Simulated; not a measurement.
# The 2H-MoSSe bilayer (2H stacking) under a gate, part 3 of 4

Wanted: Fermi level and gate voltage of the 2H-MoSSe bilayer (2H stacking) as it is charged.

Plane-wave DFT, PBE-D3(BJ), built-in PAW.

So far. Step 6 (Gated layer, added electrons 6×10¹³ per cm², start …): Against the uncharged case this takes +5.20 V.

## (7) Gated layer, added electrons 10×10¹³ per cm², start atoms

input.yaml

```yaml
crystal:
  lattice:
    - [3.2142292138, 0.0, 0.0]
    - [-1.6071146069, 2.7836041527, 0.0]
    - [0.0, 0.0, 49.2580171783]
  atoms:
    - { symbol: Se, position: [0.3333333333, 0.6666666667, 0.4039951492] }
    - { symbol: Mo, position: [0.0, 0.0, 0.4387014345] }
    - { symbol: S, position: [0.3333333333, 0.6666666667, 0.4698194022] }
    - { symbol: Se, position: [0.0, 0.0, 0.5301673741] }
    - { symbol: Mo, position: [0.3333333333, 0.6666666667, 0.5648624735] }
    - { symbol: S, position: [0.0, 0.0, 0.5960048508] }
  periodic: [true, true, false]
  symmetry: { detect: true }
total_charge: -0.089471
kpoints:
  mp_grid: { grid: [54, 54, 1] }
hamiltonian:
  xc: pbe
  dispersion: d3bj
scf:
  occupations: { method: fermi_dirac, width: 0.02585 }
  convergence: { dr2_threshold: 1.0e-10 }
output:
  forces: true
  eigenvalues: true
  write_potential: true
  write_density: true
  volumetric_format: npy
external_charges:
  - { charge: 0, barrier: 10, axis: 3, height: 32.858, sigma: 0.25 }
  - { charge: 0.089471, axis: 3, height: 34.358, sigma: 0.5 }
```

The run is started by

```bash
$ dft run input.yaml --threads 4 --pin off --max-ram 16384MiB --backend cpu --events-out ev --progress --plain --runs-dir out
```

Numbers of over 12 decimals in the logs are rounded to 6 here.

The program printed:

```text
[...]
Crystal: 6 atoms, lattice volume = 440.718 Å³
Basis set: ecut = 420 eV, 8769 PW (Γ), exchange–correlation on 48×48×720 points (8 copies of the dense FFT grid, shifted against one another)
Bands: 44, of which v1, the nominal top of the filled ones, is band 36 counted from 1 (35 counted from 0)
Symmetry: 6 space group operations
[...]
k-points: 271 of 2916 (time reversal used)
[...]
--- Band table (eV; the first three rows and the last of 271) ---
  k-point 0: bands = [... 32 lower, -3.2029, -3.2029, -2.4634, -1.6520, 0.7174, 0.7174, 0.7644, 0.7644, ... 4 higher]
  k-point 1: bands = [... 32 lower, -3.2102, -3.2002, -2.4624, -1.6578, 0.7052, 0.7233, 0.7570, 0.7701, ... 4 higher]
  k-point 2: bands = [... 32 lower, -3.2089, -3.1756, -2.4599, -1.6757, 0.6706, 0.7355, 0.7395, 0.7854, ... 4 higher]
  k-point 270: bands = [... 32 lower, -4.2385, -4.2216, -2.1435, -2.0368, -0.4124, -0.3889, 0.3722, 0.9464, ... 4 higher]
[key lines of the parts left out:]
SCF converged after 15 iterations
Free energy (F): -22661.378656 eV
Fermi energy:    -0.544464 eV
```

Elapsed: 4.5 min, on 4 threads of Arm Neoverse V1, shared host; peak memory 3.3 GiB; 18 min of CPU time.

Against the uncharged case this takes +8.07 V.

## (8) Gated layer, added electrons -1×10¹³ per cm², start atoms

input.yaml: that of step 7 with these lines changed.

```diff
@@ -14,3 +14,3 @@
   symmetry: { detect: true }
-total_charge: -0.089471
+total_charge: 0.008947
 kpoints:
@@ -31,2 +31,2 @@
   - { charge: 0, barrier: 10, axis: 3, height: 32.858, sigma: 0.25 }
-  - { charge: 0.089471, axis: 3, height: 34.358, sigma: 0.5 }
+  - { charge: -0.008947, axis: 3, height: 34.358, sigma: 0.5 }
```

The program printed:

```text
[...]
Crystal: 6 atoms, lattice volume = 440.718 Å³
Basis set: ecut = 420 eV, 8769 PW (Γ), exchange–correlation on 48×48×720 points (8 copies of the dense FFT grid, shifted against one another)
Bands: 44, of which v1, the nominal top of the filled ones, is band 36 counted from 1 (35 counted from 0)
Symmetry: 6 space group operations
[...]
k-points: 271 of 2916 (time reversal used)
[...]
--- Band table (eV; the first three rows and the last of 271) ---
  k-point 0: bands = [... 32 lower, -6.7763, -6.7763, -6.1022, -5.4768, -3.4457, -3.4457, -3.0875, -3.0875, ... 4 higher]
  k-point 1: bands = [... 32 lower, -6.7839, -6.7783, -6.0983, -5.4826, -3.4535, -3.4392, -3.1115, -3.0928, ... 4 higher]
  k-point 2: bands = [... 32 lower, -6.8063, -6.7838, -6.0882, -5.5001, -3.4763, -3.4211, -3.1795, -3.1075, ... 4 higher]
  k-point 270: bands = [... 32 lower, -8.2776, -7.7633, -6.3194, -5.6452, -4.6296, -3.9546, -3.6313, -2.9365, ... 4 higher]
[key lines of the parts left out:]
SCF converged after 20 iterations
Free energy (F): -22661.208635 eV
Fermi energy:    -5.482816 eV
```

Elapsed: 5.4 min, on 4 threads; peak memory 3.3 GiB.

Against the uncharged case this takes -1.15 V.

## (9) Gated layer, added electrons -3×10¹³ per cm², start atoms

input.yaml: that of step 8 with these lines changed.

```diff
@@ -14,3 +14,3 @@
   symmetry: { detect: true }
-total_charge: 0.008947
+total_charge: 0.026841
 kpoints:
@@ -31,2 +31,2 @@
   - { charge: 0, barrier: 10, axis: 3, height: 32.858, sigma: 0.25 }
-  - { charge: -0.008947, axis: 3, height: 34.358, sigma: 0.5 }
+  - { charge: -0.026841, axis: 3, height: 34.358, sigma: 0.5 }
```

The program printed:

```text
[...]
Crystal: 6 atoms, lattice volume = 440.718 Å³
Basis set: ecut = 420 eV, 8769 PW (Γ), exchange–correlation on 48×48×720 points (8 copies of the dense FFT grid, shifted against one another)
Bands: 44, of which v1, the nominal top of the filled ones, is band 36 counted from 1 (35 counted from 0)
Symmetry: 6 space group operations
[...]
k-points: 271 of 2916 (time reversal used)
[...]
--- Band table (eV; the first three rows and the last of 271) ---
  k-point 0: bands = [... 32 lower, -7.4825, -7.4825, -6.8108, -6.1810, -4.1959, -4.1959, -3.8378, -3.8378, ... 4 higher]
  k-point 1: bands = [... 32 lower, -7.4901, -7.4853, -6.8067, -6.1867, -4.2038, -4.1894, -3.8618, -3.8431, ... 4 higher]
  k-point 2: bands = [... 32 lower, -7.5126, -7.4930, -6.7963, -6.2037, -4.2266, -4.1713, -3.9298, -3.8579, ... 4 higher]
  k-point 270: bands = [... 32 lower, -9.0012, -8.4528, -7.0697, -6.3490, -5.3807, -4.6626, -4.3745, -3.6862, ... 4 higher]
[key lines of the parts left out:]
SCF converged after 19 iterations
Free energy (F): -22661.079690 eV
Fermi energy:    -6.239396 eV
```

The job ended after 5.4 min (4 threads; peak memory 3.3 GiB; 21 min of CPU time).

Against the uncharged case this takes -2.65 V.

## (10) Gated layer, added electrons -6×10¹³ per cm²

input.yaml, the sections that differ from step 9:

```yaml
total_charge: 0.053683
kpoints:
  mp_grid: { grid: [54, 54, 1] }
  band_path:
    path: [[0, 0, 0], [0.5, 0, 0], [0.33333333, 0.33333333, 0], [0, 0, 0]]
    npoints: 16
output:
  forces: true
  eigenvalues: true
  dos: { projected: true, e_range: [-3, 3], de: 0.01 }
  write_potential: true
  write_density: true
  volumetric_format: npy
  elf: true
external_charges:
  - { charge: 0, barrier: 10, axis: 3, height: 32.858, sigma: 0.25 }
  - { charge: -0.053683, axis: 3, height: 34.358, sigma: 0.5 }
# crystal, hamiltonian, scf: as in step 9
```

The program printed:

```text
[...]
Crystal: 6 atoms, lattice volume = 440.718 Å³
Basis set: ecut = 420 eV, 8769 PW (Γ), exchange–correlation on 48×48×720 points (8 copies of the dense FFT grid, shifted against one another)
Bands: 44, of which v1, the nominal top of the filled ones, is band 36 counted from 1 (35 counted from 0)
Symmetry: 6 space group operations
[...]
k-points: 271 of 2916 (time reversal used)
[...]
--- Band table (eV; the first three rows and the last of 271) ---
  k-point 0: bands = [... 32 lower, -8.5636, -8.5636, -7.8818, -7.2482, -5.3104, -5.3104, -4.9522, -4.9522, ... 4 higher]
  k-point 1: bands = [... 32 lower, -8.5713, -8.5671, -7.8777, -7.2537, -5.3183, -5.3039, -4.9763, -4.9576, ... 4 higher]
  k-point 2: bands = [... 32 lower, -8.5939, -8.5766, -7.8674, -7.2701, -5.3411, -5.2858, -5.0443, -4.9723, ... 4 higher]
  k-point 270: bands = [... 32 lower, -10.0884, -9.5062, -8.1840, -7.4268, -6.4957, -5.7470, -5.4832, -4.8001, ... 4 higher]
[key lines of the parts left out:]
SCF converged after 18 iterations
Free energy (F): -22660.839503 eV
Fermi energy:    -7.361079 eV
```

Wall time 5.8 min (4 threads); peak memory 3.3 GiB.

The density of states has structure finer than the step of the table below, so its rows give means over 0.1 eV, whole bins alone (the curve runs from -3 to 1.99 eV). Peaks (eV: height): -2.74: 12.9, -1.99: 11.3, -1.84: 8.91, -1.24: 8.08, -0.65: 8.21, 1.53: 8.37, 1.80: 8.73.

The density of states by energy, zero at the Fermi level; means over each step:

energy (eV), density of states (states/eV a cell) and a bar:
```
     -2.9        3.2 ############
     -2.8        4.4 #################
     -2.7        6.8 ###########################
     -2.6        4.5 ##################
     -2.5        5.4 #####################
     -2.4        5.9 #######################
     -2.3        5.9 #######################
     -2.2        3.7 ###############
     -2.1        4.3 #################
     -2.0        6.3 #########################
     -1.9        5.4 #####################
     -1.8        6.3 #########################
     -1.7        5.2 ####################
     -1.6        4.7 ##################
     -1.5        6.1 ########################
     -1.4        5.9 #######################
     -1.3        7.6 ##############################
     -1.2        4.8 ###################
     -1.1        3.0 ############
     -1.0        2.1 ########
     -0.9        2.2 #########
     -0.8        2.2 #########
     -0.7        3.6 ##############
     -0.6        4.6 ##################
     -0.5        4.0 ################
     -0.4        2.6 ##########
     -0.3        2.2 #########
     -0.2        1.5 ######
     -0.1        1.1 ####
      0.0        0.5 ##
      0.1        0.3 #
      0.2        0.0 
      0.3        0.0 
      0.4        0.0 
      0.5        0.0 
      0.6        0.0 
      0.7        0.0 
      0.8        0.0 
      0.9        1.7 #######
      1.0        2.7 ###########
      1.1        4.1 ################
      1.2        4.2 ################
      1.3        3.5 ##############
      1.4        2.7 ###########
      1.5        3.9 ###############
      1.6        5.8 #######################
      1.7        6.5 #########################
      1.8        7.7 ##############################
      1.9        6.0 #######################
```

Against the uncharged case this takes -4.89 V.

## (11) Gated layer, added electrons -10×10¹³ per cm²

input.yaml: that of step 10 with these lines changed.

```diff
@@ -14,3 +14,3 @@
   symmetry: { detect: true }
-total_charge: 0.053683
+total_charge: 0.089471
 kpoints:
@@ -36,2 +36,2 @@
   - { charge: 0, barrier: 10, axis: 3, height: 32.858, sigma: 0.25 }
-  - { charge: -0.053683, axis: 3, height: 34.358, sigma: 0.5 }
+  - { charge: -0.089471, axis: 3, height: 34.358, sigma: 0.5 }
```

The program printed:

```text
[...]
Crystal: 6 atoms, lattice volume = 440.718 Å³
Basis set: ecut = 420 eV, 8769 PW (Γ), exchange–correlation on 48×48×720 points (8 copies of the dense FFT grid, shifted against one another)
Bands: 44, of which v1, the nominal top of the filled ones, is band 36 counted from 1 (35 counted from 0)
Symmetry: 6 space group operations
[...]
k-points: 271 of 2916 (time reversal used)
[...]
--- Band table (eV; the first three rows and the last of 271) ---
  k-point 0: bands = [... 32 lower, -10.0332, -10.0332, -9.3218, -8.6888, -6.7875, -6.7875, -6.4292, -6.4292, ... 4 higher]
  k-point 1: bands = [... 32 lower, -10.0409, -10.0368, -9.3180, -8.6941, -6.7954, -6.7810, -6.4532, -6.4345, ... 4 higher]
  k-point 2: bands = [... 32 lower, -10.0635, -10.0466, -9.3087, -8.7098, -6.8181, -6.7629, -6.5212, -6.4493, ... 4 higher]
  k-point 270: bands = [... 32 lower, -11.5471, -10.9366, -9.6610, -8.8924, -7.9726, -7.2213, -6.9572, -6.2770, ... 4 higher]
[key lines of the parts left out:]
SCF converged after 18 iterations
Free energy (F): -22660.432462 eV
Fermi energy:    -8.858988 eV
```

It took 6.2 min on 4 threads; peak memory 3.3 GiB.

The density of states has structure finer than the step of the table below, so its rows give means over 0.2 eV, whole bins alone (the curve runs from -3 to 1.99 eV). Peaks (eV: height): -2.70: 10.1, -2.31: 7.51, -1.93: 8.81, -1.81: 9.36, -1.45: 7.87, -1.30: 8.80, 1.83: 8.91.

The density of states by energy, zero at the Fermi level; means over each step:

```
energy (eV)  density of states (states/eV a cell)
       -2.8                                  4.62
       -2.6                                  5.20
       -2.4                                  5.84
       -2.2                                  4.78
       -2.0                                  4.81
       -1.8                                  5.89
       -1.6                                  4.72
       -1.4                                  6.47
       -1.2                                  5.78
       -1.0                                  2.37
       -0.8                                  2.05
       -0.6                                  3.99
       -0.4                                  3.26
       -0.2                                  1.83
        0.0                                 0.749
        0.2                                 0.170
        0.4                                     0
        0.6                                     0
        0.8                                 0.115
        1.0                                  2.60
        1.2                                  4.10
        1.4                                  2.88
        1.6                                  5.21
        1.8                                  7.04
```

Against the uncharged case this takes -7.86 V.

## (12) The series together

This step: plane-wave DFT, PBE-D3(BJ), built-in PAW; charging by gates.

The potential behind each gate is read from every run and counted from the uncharged case.

Voltage on the gate against the layer's Fermi level, from the uncharged case. The gate voltage by added electrons:

```
added electrons (10¹³ per cm²)  gate voltage (V)
                        -10.00             -7.86
                         -6.00             -4.89
                         -3.00             -2.65
                         -1.00             -1.15
                          0.00                 0
                          1.00              1.24
                          3.00              2.90
                          6.00              5.20
                         10.00              8.07
```

Charge step over voltage step between neighbouring densities. Total capacitance against added electrons:

```
added electrons (10¹³ per cm²)  total capacitance (µF/cm²)
                         -8.00                        2.15
                         -4.50                        2.15
                         -2.00                        2.13
                         -0.50                        1.40
                          0.50                        1.29
                          2.00                        1.94
                          4.50                        2.09
                          8.00                        2.23
```

Work function of the face away from the gate. Table of work function of the far face by added electrons:

```
added electrons (1e13 /cm²)  work function of the far face (eV)
                     -10.00                                4.45
                      -6.00                                4.43
                      -3.00                                4.42
                      -1.00                                4.41
                       0.00                                4.03
                       1.00                                3.64
                       3.00                                3.66
                       6.00                                3.70
                      10.00                                3.75
```

By hand: 10¹³ electrons per cm² are 0.001 e/Å², which by Gauss's law end a field of 0.181 V/Å. At 10×10¹³ holes per cm² the field towards a gate is 1.810 V/Å, which over the 5 Å from the outer atoms would drop 9.05 V; the run needs 7.86 V.

(Part 3 of 4 ends here.)

[Logs are printed without paths, hosts, clocks, repeated set-up lines and the standing remarks that a program may print on its own settings, such as how far it seeks lower states.]

[Hosts, paths, dates, database ids (printed as entryN), source tags and the programs' standing remarks are cut or masked in the printed files.]

[Maps of the electrostatic potential energy from the program leave out the sawtooth potential of an applied field or a dipole correction, so their vacuum need not be flat; planar profiles and work functions include it.]

[The density of states shown here was stored with 400 of the rows of the run's finer table, so its peaks can read low, often by over a quarter, or be missed, and its means over a window can be off by a tenth or more.]
